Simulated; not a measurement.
# Stretching the Au chain started as a zigzag, part 2 of 4

Aim: how do moment and conductance of the Au chain started as a zigzag follow its length?

DFT PBE, plane waves, PAW; relaxation of a chain's period (the session's first sound run).

So far. Step 2 (Relaxing the period): The cell's length comes to 4.686 Å with no moment.

## Step 3: At a strained period, period over the relaxed period 0.88, k-mesh 1×1×20

This step: DFT PBE, plane waves, PAW; relaxation at a fixed period.

The period is set to 0.88 times the relaxed one and the atoms relax within it: the two rows can move towards or away from each other, so bond angles take up part of the strain.

The cell differs from the one that the last finished run ended in (c 4.686 → 4.124 Å).

input.yaml

```yaml
crystal:
  lattice:
    - [9.0, 0.0, 0.0]
    - [0.0, 7.5, 0.0]
    - [0.0, 0.0, 4.1237839516]
  atoms:
    - { symbol: Au, position: [0.444736493, 0.5, 0.0], spin: 0.5 }
    - { symbol: Au, position: [0.555263507, 0.5, 0.5], spin: 0.5 }
magnetization:
  spin_polarized: true
kpoints:
  mp_grid: { grid: [1, 1, 20] }
scf:
  occupations: { method: fermi_dirac, width: 0.05 }
hamiltonian:
  xc: pbe
relax:
  max_steps: 40
```

Started as:

```
> dft run input.yaml --threads 4 --pin off --max-ram 8192MiB --backend cpu --events-out ev --progress --plain --runs-dir out
```

Numbers of over 12 decimals in the logs are rounded to 6 here.

Output:

```text
[...]
Crystal: 2 atoms, lattice volume = 278.355 Å³
Basis set: ecut = 420 eV, 5447 PW (Γ), exchange–correlation on 128×108×60 points (8 copies of the dense FFT grid, shifted against one another)
Bands: 24, of which v1, the nominal top of the filled ones, is band 19 counted from 1 (18 counted from 0)
Symmetry: 8 space group operations
[...]
k-points: 11 of 20
[...]
Starting moments: Σ|m| = 1 μB on 2 of 2 sites
[...]
SCF iter   1: F=—  HF=-26295.396161 eV  |F-HF|=—  |Δ(HF+E_count)|=         —  Δρ=1.80e-2 (↑1.80e-2 ↓9.41e-3)  dr2=1.18e0  dr2_m=2.34e-1  M=0.089 μB ∫|m|=0.138 μB  β_m=0.30  ethr=3.10e-3  ⟨swp⟩=6.2  Hψ=2574  notcnv=0
[...]
SCF iter  13: F=-26295.103571 eV  HF=-26295.103571 eV  |F-HF|=2.91e-11  |Δ(HF+E_count)|=   6.93e-9  Δρ=8.96e-8 (↑7.56e-8 ↓8.96e-8)  dr2=1.01e-11  dr2_m=1.58e-11  M=0.000 μB ∫|m|=0.000 μB  ethr=1.00e-12  ⟨swp⟩=2.5  Hψ=1054  notcnv=0
[...]
SCF 1 converged in 13 iterations: F = -26295.103571 eV  dr2 = 1.01e-11
[...]
relax step   1: F+E_penalty+E_count = -26295.10357056 eV  Δ(F+E_penalty+E_count) = +0.000e0 eV  max|allowed force component| = 3.515e0 eV/Å  Δτ_max = 0.0000 Å  (13 SCF iters, dr2 threshold 2.50e-6 eV, accepted)
[...]
SCF iter   7: F=-26295.904554 eV  HF=-26295.904554 eV  |F-HF|=4.47e-8  |Δ(HF+E_count)|=   3.94e-7  Δρ=3.88e-6 (↑3.88e-6 ↓3.84e-6)  dr2=1.16e-7  dr2_m=2.28e-8  M=0.000 μB ∫|m|=0.000 μB  ethr=4.11e-9  ⟨swp⟩=1.3  Hψ=1380  notcnv=0
[...]
SCF 2 converged in 7 iterations: F = -26295.904554 eV  dr2 = 1.16e-7
relax step   2: F+E_penalty+E_count = -26295.90455367 eV  Δ(F+E_penalty+E_count) = -8.010e-1 eV  max|allowed force component| = 6.994e-1 eV/Å  Δτ_max = 0.1950 Å  (7 SCF iters, dr2 threshold 1.00e-4 eV, accepted)
SCF iter   1: F=—  HF=-26295.946840 eV  |F-HF|=—  |Δ(HF+E_count)|=         —  Δρ=1.49e-3 (↑1.49e-3 ↓1.47e-3)  dr2=1.11e-2  dr2_m=2.59e-3  M=0.002 μB ∫|m|=0.016 μB  β_m=0.30  ethr=4.85e-4  ⟨swp⟩=4.3  Hψ=1594  notcnv=0  defer=6
[...]
SCF iter   7: F=-26295.945316 eV  HF=-26295.945316 eV  |F-HF|=2.21e-9  |Δ(HF+E_count)|=   2.81e-7  Δρ=9.12e-7 (↑9.12e-7 ↓8.60e-7)  dr2=2.09e-9  dr2_m=1.63e-9  M=0.000 μB ∫|m|=0.000 μB  ethr=1.59e-10  ⟨swp⟩=1.0  Hψ=1496  notcnv=0
[...]
SCF 3 converged in 7 iterations: F = -26295.945316 eV  dr2 = 2.09e-9
relax step   3: F+E_penalty+E_count = -26295.94531559 eV  Δ(F+E_penalty+E_count) = -4.076e-2 eV  max|allowed force component| = 4.946e-4 eV/Å  Δτ_max = 0.0598 Å  (7 SCF iters, dr2 threshold 3.06e-5 eV, accepted)
[...]
SCF iter   4: F=-26295.945316 eV  HF=-26295.945316 eV  |F-HF|=7.28e-12  |Δ(HF+E_count)|=  3.64e-10  Δρ=2.74e-8 (↑2.74e-8 ↓1.88e-8)  dr2=1.46e-12  dr2_m=9.03e-13  M=0.000 μB ∫|m|=0.000 μB  ethr=1.00e-12  ⟨swp⟩=1.0  Hψ=1384  notcnv=0
[...]
SCF 4 converged in 4 iterations: F = -26295.945316 eV  dr2 = 1.46e-12
relax step   4: F+E_penalty+E_count = -26295.94531560 eV  Δ(F+E_penalty+E_count) = -2.132e-9 eV  max|allowed force component| = 5.174e-4 eV/Å  Δτ_max = 0.0000 Å  (4 SCF iters, accepted)
SCF converged after 4 iterations
Magnetization: 0.0000 μB (19.0000 up, 19.0000 down)
Absolute magnetization: 0.0000 μB (∫|ρ↑−ρ↓|, with the PAW one-centre terms)
[...]
Per-site moments (μB) at R_I (Å): [(1.6279176648173018e-7, 1.052854), (1.6279176642709708e-7, 1.052854)]
Free energy (F): -26295.945316 eV
[...]
Internal energy: -26295.938328 eV  (E = F + TS)
E sigma→0 (E₀):  -26295.941822 eV
Entropy (-TS):   -0.006988 eV (-3.494 meV/atom)
Fermi energy:    -1.927962 eV
[...]
--- Forces (eV/Å), atoms counted from 1 ---
  atom   1  Au     0.00051741     0.00000000     0.00000000
  atom   2  Au    -0.00051741    -0.00000000     0.00000000
  max |Σ_I F_I| component: 1.08e-19 eV/Å
--- Relaxed structure (4 steps of the walk, 4 accepted, 0 SCFs on fresh bases) ---
  F+E_penalty+E_count = -26295.94531560 eV   max|allowed force component| = 5.174e-4 eV/Å
  atoms:
    - { symbol: Au, position: [0.416422, 0.500000, 0.0] }
    - { symbol: Au, position: [0.583578, 0.500000, 0.5] }
```

Wall time 7.4 s (4 threads of Arm Neoverse V2, shared host); peak memory 0.56 GiB.

Relaxation path:

```csv
step,energy less that of the first step (eV),largest force component (eV/Å)
1,0.0000,3.5148
2,-0.8010,0.6994
3,-0.8417,0.0005
4,-0.8417,0.0005
```

Forces are held to the 8 operations that the run works with; a distortion that breaks them can't arise in this run.

The atoms that moved most (Å):

```csv
atom,dx,dy,dz,length
Au1,-0.255,0.000,0.000,0.255
Au2,0.255,0.000,0.000,0.255
```

The relaxed structure:

```cif
data_structure
_symmetry_space_group_name_H-M 'P 1'
_symmetry_Int_Tables_number 1
_cell_length_a 9.0000
_cell_length_b 7.5000
_cell_length_c 4.1238
_cell_angle_alpha 90.000
_cell_angle_beta 90.000
_cell_angle_gamma 90.000
_cell_volume 278.36
loop_
_atom_site_label
_atom_site_type_symbol
_atom_site_fract_x
_atom_site_fract_y
_atom_site_fract_z
_atom_site_occupancy
Au1 Au 0.41642 0.50000 0.00000 1
Au2 Au 0.58358 0.50000 0.50000 1
```

This step gave:

```
energy at zero smearing : -26295.9418 eV
```

The relaxation ends 421 meV an atom lower, with a largest force component of 5.2e-4 eV/Å. The starting moments have collapsed: the run ends non-magnetic.

## Step 4: At a set period, period over the relaxed period 0.88, k-mesh 1×1×20

This step: DFT PBE, plane waves, PAW; channels and complex bands of a perfect chain.

The period is set to 0.88 times the relaxed one: the two rows can move towards or away from each other, so bond angles take up part of the strain.

input.yaml, the sections that differ from step 3:

```yaml
crystal:
  lattice:
    - [9.0, 0.0, 0.0]
    - [0.0, 7.5, 0.0]
    - [0.0, 0.0, 4.1237839516]
  atoms:
    - { symbol: Au, position: [0.4164223613, 0.5, 0.0], spin: 0.5 }
    - { symbol: Au, position: [0.5835776387, 0.5, 0.5], spin: 0.5 }
output:
  transmission:
    e_range: [-2, 2]
    de: 0.035
    kmesh: [1, 1]
    reduced_basis: true
    leads: [[0, 0]]
  stress: true
# magnetization, kpoints, scf, hamiltonian: as in step 3
# relax: removed
```

Output:

```text
[...]
Crystal: 2 atoms, lattice volume = 278.355 Å³
Basis set: ecut = 420 eV, 5447 PW (Γ)
Bands: 24, of which v1, the nominal top of the filled ones, is band 19 counted from 1 (18 counted from 0)
Symmetry: 8 space group operations
[...]
k-points: 11 of 20
[...]
Starting moments: Σ|m| = 1 μB on 2 of 2 sites
[...]
SCF iter  13: F=-26295.945373 eV  HF=-26295.945373 eV  |F-HF|=3.64e-12  |Δ(HF+E_count)|=   2.75e-9  Δρ=8.85e-8 (↑6.92e-8 ↓8.85e-8)  dr2=5.84e-12  dr2_m=1.53e-11  M=0.000 μB ∫|m|=0.000 μB  ethr=1.19e-12  ⟨swp⟩=3.0  Hψ=1280  notcnv=0
SCF 1 converged in 13 iterations: F = -26295.945373 eV  dr2 = 5.84e-12
[...]
transmission: 12 of 72 steps passed
transmission: 18 of 72 steps passed
[...]
transmission: 72 of 72 steps passed
SCF converged after 13 iterations
Magnetization: 0.0000 μB (19.0000 up, 19.0000 down)
Absolute magnetization: 0.0000 μB (∫|ρ↑−ρ↓|, with the PAW one-centre terms)
[...]
Per-site moments (μB) at R_I (Å): [(1.8052726557426456e-7, 1.052854), (1.8052726541886554e-7, 1.052854)]
Free energy (F): -26295.945373 eV
[...]
Internal energy: -26295.938385 eV  (E = F + TS)
E sigma→0 (E₀):  -26295.941879 eV
Entropy (-TS):   -0.006988 eV (-3.494 meV/atom)
Fermi energy:    -1.928071 eV
[...]
--- Stress (GPa, compression-positive) ---
       -0.036551      -0.000000      -0.000000
       -0.000000      -0.090840      -0.000000
       -0.000000      -0.000000       0.882077
  P = ⅓ Tr σ = 0.2516 GPa (2.516 kbar)
--- Band table (eV; the first three rows and the last of 22) ---
  k-point 0 ↑: bands = [... 15 lower, -3.6051, -3.3906, -3.3406, -3.1863, -0.9020, 1.1124, 1.9900, 3.4942, ... 1 higher]
  k-point 1 ↑: bands = [... 15 lower, -3.6076, -3.4078, -3.3915, -3.1386, -0.8799, 1.1457, 2.0105, 3.5134, ... 1 higher]
  k-point 2 ↑: bands = [... 15 lower, -3.6150, -3.5310, -3.3941, -3.0712, -0.8148, 1.2443, 2.0715, 3.5702, ... 1 higher]
  k-point 10 ↓: bands = [... 15 lower, -3.7634, -3.5053, -3.5053, -1.9281, -1.9281, 1.9884, 1.9884, 3.7588, ... 1 higher]
--- Transmission ---
  basis      : 595 plane waves across, 6 finite elements along
  points     : 1, standing for a mesh of 1 x 1
  filling    : by the input's occupations and mesh, since the crystals that have channels conduct as metals do. If one of these is a semiconductor, that mesh has misplaced its level
  energies   : 115 from -2.000000 to 1.990000 eV about the Fermi level, 0.035000 eV apart; the leads are filled to 0.000000 eV, and channels, transmission and decay are at -0.005000 eV
  crystal 0  : Au2, at the sites [0, 0], period 4.1238 Å: whole cells are its period
    offset         : up to 0.0000 Å between an atom of the period and one for which it stands
    filled         : 0.2 meV under the level at which it is neutral
    channels       : 1.000000e0 up, 1.000000e0 down
    conductance    : 1.1479e14 S/m² at 300 K; may be off by some 0.0 % by where its bands' edges are placed, 0.0 % from the distance to neutral
```

Run time: 35 s. Hardware: 4 threads; peak memory 0.63 GiB; 2 min of CPU time.

Numbers from this step:

```yaml
energy_at_zero_smearing: -26295.9419 eV
channels_at_the_energy_nearest_the_fermi_level_spin_up: 1
channels_at_the_energy_nearest_the_fermi_level_spin_down: 1
conductance_of_the_lead_as_this_run_defines_it: 1.000 G₀
band_gap: 0 eV
```

Table of open channels of the lead by energy, zero at the Fermi level:

```csv
energy (eV),spin up,spin down
-2.00,1,1
-1.90,3,3
-1.79,3,3
-1.69,3,3
-1.58,2,2
-1.48,2,2
-1.37,0,0
-1.23,1,1
-1.12,1,1
-1.02,1,1
-0.92,1,1
-0.81,1,1
-0.70,1,1
-0.60,1,1
-0.49,1,1
-0.39,1,1
-0.28,1,1
-0.18,1,1
-0.07,1,1
-0.01,1,1
0.07,1,1
0.17,1,1
0.28,1,1
0.38,1,1
0.48,1,1
0.59,1,1
0.69,1,1
0.80,1,1
0.91,1,1
1.01,1,1
1.11,2,2
1.22,2,2
1.36,2,2
1.47,2,2
1.57,0,0
1.68,0,0
1.78,0,0
1.89,0,0
1.99,0,0
```

At the computed energy nearest the Fermi level there are 1 spin-up and 1 spin-down channels, and the thermal average gives 1.00 G₀.

## Step 5: Strain along the wire, period over the relaxed period 0.92, k-mesh 1×1×19

This step: DFT PBE, plane waves, PAW; relaxation at a fixed period.

The period is set to 0.92 times the relaxed one and the atoms relax within it: the two rows can move towards or away from each other, so bond angles take up part of the strain.

The cell differs from the one that the last finished run ended in (c 4.124 → 4.311 Å).

input.yaml, the sections that differ from step 4:

```yaml
crystal:
  lattice:
    - [9.0, 0.0, 0.0]
    - [0.0, 7.5, 0.0]
    - [0.0, 0.0, 4.3112286767]
  atoms:
    - { symbol: Au, position: [0.444736493, 0.5, 0.0], spin: 0.5 }
    - { symbol: Au, position: [0.555263507, 0.5, 0.5], spin: 0.5 }
kpoints:
  mp_grid: { grid: [1, 1, 19] }
relax:
  max_steps: 40
# magnetization, scf, hamiltonian: as in step 4
# output: removed
```

Output:

```text
[...]
Crystal: 2 atoms, lattice volume = 291.008 Å³
Basis set: ecut = 420 eV, 5681 PW (Γ), exchange–correlation on 128×108×60 points (8 copies of the dense FFT grid, shifted against one another)
Bands: 24, of which v1, the nominal top of the filled ones, is band 19 counted from 1 (18 counted from 0)
Symmetry: 8 space group operations
[...]
k-points: 10 of 19
[...]
--- Forces (eV/Å), atoms counted from 1 ---
  atom   1  Au    -0.00123213     0.00000000     0.00000000
  atom   2  Au     0.00123213     0.00000000     0.00000000
  max |Σ_I F_I| component: 0.00e0 eV/Å
--- Relaxed structure (4 steps of the walk, 4 accepted, 0 SCFs on fresh bases) ---
  F+E_penalty+E_count = -26296.02793160 eV   max|allowed force component| = 1.232e-3 eV/Å
  atoms:
    - { symbol: Au, position: [0.426322, 0.5, 0.0] }
    - { symbol: Au, position: [0.573678, 0.5, 0.5] }
[key lines of the parts left out:]
SCF converged after 6 iterations
Magnetization: -0.0000 μB (19.0000 up, 19.0000 down)
Free energy (F): -26296.027932 eV
Fermi energy:    -2.229256 eV
```

Elapsed: 6.5 s, on 4 threads; peak memory 0.56 GiB; 23 s of CPU time.

The steps of the relaxation:

```csv
step,energy less that of the first step (eV),largest force component (eV/Å)
1,0.0000,1.7517
2,-0.2751,0.0390
3,-0.2751,0.0390
4,-0.2753,0.0012
```

The run keeps the 8 symmetry operations that it works with, so distortions that break them were not tested.

The atoms that moved most (Å):

```csv
atom,dx,dy,dz,length
Au1,-0.166,0.000,0.000,0.166
Au2,0.166,0.000,0.000,0.166
```

Final coordinates:

```cif
data_structure
_symmetry_space_group_name_H-M 'P 1'
_symmetry_Int_Tables_number 1
_cell_length_a 9.0000
_cell_length_b 7.5000
_cell_length_c 4.3112
_cell_angle_alpha 90.000
_cell_angle_beta 90.000
_cell_angle_gamma 90.000
_cell_volume 291.01
loop_
_atom_site_label
_atom_site_type_symbol
_atom_site_fract_x
_atom_site_fract_y
_atom_site_fract_z
_atom_site_occupancy
Au1 Au 0.42632 0.50000 0.00000 1
Au2 Au 0.57368 0.50000 0.50000 1
```

The relaxation ends 138 meV an atom lower, with a largest force component of 0.0012 eV/Å. The starting moments have collapsed: the run ends non-magnetic.

## Step 6: The chain at a fixed length, period over the relaxed period 0.92, k-mesh 1×1×19

This step: DFT PBE, plane waves, PAW; channels and complex bands of a perfect chain.

The period is set to 0.92 times the relaxed one: the two rows can move towards or away from each other, so bond angles take up part of the strain.

input.yaml, the sections that differ from step 5:

```yaml
crystal:
  lattice:
    - [9.0, 0.0, 0.0]
    - [0.0, 7.5, 0.0]
    - [0.0, 0.0, 4.3112286767]
  atoms:
    - { symbol: Au, position: [0.4263216067, 0.5, 0.0], spin: 0.5 }
    - { symbol: Au, position: [0.5736783933, 0.5, 0.5], spin: 0.5 }
output:
  transmission:
    e_range: [-2, 2]
    de: 0.035
    kmesh: [1, 1]
    reduced_basis: true
    leads: [[0, 0]]
  stress: true
# magnetization, kpoints, scf, hamiltonian: as in step 5
# relax: removed
```

Output:

```text
[...]
Crystal: 2 atoms, lattice volume = 291.008 Å³
Basis set: ecut = 420 eV, 5681 PW (Γ)
Bands: 24, of which v1, the nominal top of the filled ones, is band 19 counted from 1 (18 counted from 0)
Symmetry: 8 space group operations
[...]
k-points: 10 of 19
[...]
Starting moments: Σ|m| = 1 μB on 2 of 2 sites
[...]
--- Transmission ---
  basis      : 595 plane waves across, 6 finite elements along
  points     : 1, standing for a mesh of 1 x 1
[...]
crystal 0  : Au2, at the sites [0, 0], period 4.3112 Å: whole cells are its period
[...]
filled         : 9.8 meV over the level at which it is neutral
    channels       : 1.000000e0 up, 1.000000e0 down
[...]
[key lines of the parts left out:]
SCF converged after 13 iterations
Magnetization: 0.0000 μB (19.0000 up, 19.0000 down)
Free energy (F): -26296.027972 eV
Fermi energy:    -2.229345 eV
P = ⅓ Tr σ = 0.3261 GPa (3.261 kbar)
```

The job ended after 34 s (4 threads; peak memory 0.63 GiB; 2 min of CPU time).

At the computed energy nearest the Fermi level there are 1 spin-up and 1 spin-down channels, and the thermal average gives 1.00 G₀.

## Step 7: At a strained period, period over the relaxed period 0.96, k-mesh 1×1×18

This step: DFT PBE, plane waves, PAW; relaxation at a fixed period.

The period is set to 0.96 times the relaxed one and the atoms relax within it: the two rows can move towards or away from each other, so bond angles take up part of the strain.

The cell differs from the one that the last finished run ended in (c 4.311 → 4.499 Å).

input.yaml, the sections that differ from step 6:

```yaml
crystal:
  lattice:
    - [9.0, 0.0, 0.0]
    - [0.0, 7.5, 0.0]
    - [0.0, 0.0, 4.4986734017]
  atoms:
    - { symbol: Au, position: [0.444736493, 0.5, 0.0], spin: 0.5 }
    - { symbol: Au, position: [0.555263507, 0.5, 0.5], spin: 0.5 }
kpoints:
  mp_grid: { grid: [1, 1, 18] }
relax:
  max_steps: 40
# magnetization, scf, hamiltonian: as in step 6
# output: removed
```

Output:

```text
[...]
Crystal: 2 atoms, lattice volume = 303.660 Å³
Basis set: ecut = 420 eV, 5933 PW (Γ), exchange–correlation on 128×108×64 points (8 copies of the dense FFT grid, shifted against one another)
Bands: 24, of which v1, the nominal top of the filled ones, is band 19 counted from 1 (18 counted from 0)
Symmetry: 8 space group operations
[...]
k-points: 10 of 18
[...]
atom   1  Au     0.00291885     0.00000000    -0.00000000
  atom   2  Au    -0.00291885    -0.00000000     0.00000000
  max |Σ_I F_I| component: 0.00e0 eV/Å
--- Relaxed structure (4 steps of the walk, 4 accepted, 0 SCFs on fresh bases) ---
  F+E_penalty+E_count = -26296.10611297 eV   max|allowed force component| = 2.919e-3 eV/Å
  atoms:
    - { symbol: Au, position: [0.436497, 0.500000, 9.150921808742532e-19] }
    - { symbol: Au, position: [0.563503, 0.500000, 0.500000] }
[key lines of the parts left out:]
SCF converged after 3 iterations
Magnetization: -0.0000 μB (19.0000 up, 19.0000 down)
Free energy (F): -26296.106113 eV
Fermi energy:    -2.620226 eV
```

The job ended after 7 s (4 threads; peak memory 0.58 GiB; 26 s of CPU time).

Step by step:

```csv
step,energy less that of the first step (eV),largest force component (eV/Å)
1,0.0000,0.6664
2,-0.0437,0.1703
3,-0.0474,0.0029
4,-0.0474,0.0029
```

Forces are held to the 8 operations that the run works with; a distortion that breaks them can't arise in this run.

The atoms that moved most (Å):

```csv
atom,dx,dy,dz,length
Au1,-0.074,0.000,0.000,0.074
Au2,0.074,0.000,0.000,0.074
```

Final coordinates:

```cif
data_structure
_symmetry_space_group_name_H-M 'P 1'
_symmetry_Int_Tables_number 1
_cell_length_a 9.0000
_cell_length_b 7.5000
_cell_length_c 4.4987
_cell_angle_alpha 90.000
_cell_angle_beta 90.000
_cell_angle_gamma 90.000
_cell_volume 303.66
loop_
_atom_site_label
_atom_site_type_symbol
_atom_site_fract_x
_atom_site_fract_y
_atom_site_fract_z
_atom_site_occupancy
Au1 Au 0.43650 0.50000 0.00000 1
Au2 Au 0.56350 0.50000 0.50000 1
```

The relaxation ends 24 meV an atom lower, with a largest force component of 0.0029 eV/Å. The starting moments have collapsed: the run ends non-magnetic.

## Step 8: The chain at a fixed length, period over the relaxed period 0.96, k-mesh 1×1×18

This step: DFT PBE, plane waves, PAW; channels and complex bands of a perfect chain.

The period is set to 0.96 times the relaxed one: the two rows can move towards or away from each other, so bond angles take up part of the strain.

input.yaml, the sections that differ from step 7:

```yaml
crystal:
  lattice:
    - [9.0, 0.0, 0.0]
    - [0.0, 7.5, 0.0]
    - [0.0, 0.0, 4.4986734017]
  atoms:
    - { symbol: Au, position: [0.4364965053, 0.5, 0.0], spin: 0.5 }
    - { symbol: Au, position: [0.5635034947, 0.5, 0.5], spin: 0.5 }
output:
  transmission:
    e_range: [-2, 2]
    de: 0.035
    kmesh: [1, 1]
    reduced_basis: true
    leads: [[0, 0]]
  stress: true
# magnetization, kpoints, scf, hamiltonian: as in step 7
# relax: removed
```

Output:

```text
[...]
Crystal: 2 atoms, lattice volume = 303.660 Å³
Basis set: ecut = 420 eV, 5933 PW (Γ)
Bands: 24, of which v1, the nominal top of the filled ones, is band 19 counted from 1 (18 counted from 0)
Symmetry: 8 space group operations
[...]
k-points: 10 of 18
[...]
Starting moments: Σ|m| = 1 μB on 2 of 2 sites
[...]
--- Transmission ---
  basis      : 595 plane waves across, 6 finite elements along
  points     : 1, standing for a mesh of 1 x 1
[...]
crystal 0  : Au2, at the sites [0, 0], period 4.4987 Å: whole cells are its period
[...]
filled         : 0.3 meV under the level at which it is neutral
    channels       : 1.000000e0 up, 1.000000e0 down
[...]
[key lines of the parts left out:]
SCF converged after 13 iterations
Magnetization: 0.0000 μB (19.0000 up, 19.0000 down)
Free energy (F): -26296.106174 eV
Fermi energy:    -2.620323 eV
P = ⅓ Tr σ = 0.2506 GPa (2.506 kbar)
```

It took 32 s on 4 threads; peak memory 0.62 GiB; 1.9 min of CPU time.

At the computed energy nearest the Fermi level there are 1 spin-up and 1 spin-down channels, and the thermal average gives 1.00 G₀.

(Continued in part 3 of 4.)

[Logs are printed without paths, hosts, clocks, repeated set-up lines and the standing remarks that a program may print on its own settings, such as how far it seeks lower states.]

[Hosts, paths, dates, database ids (printed as entryN), source tags and the programs' standing remarks are cut or masked in the printed files.]
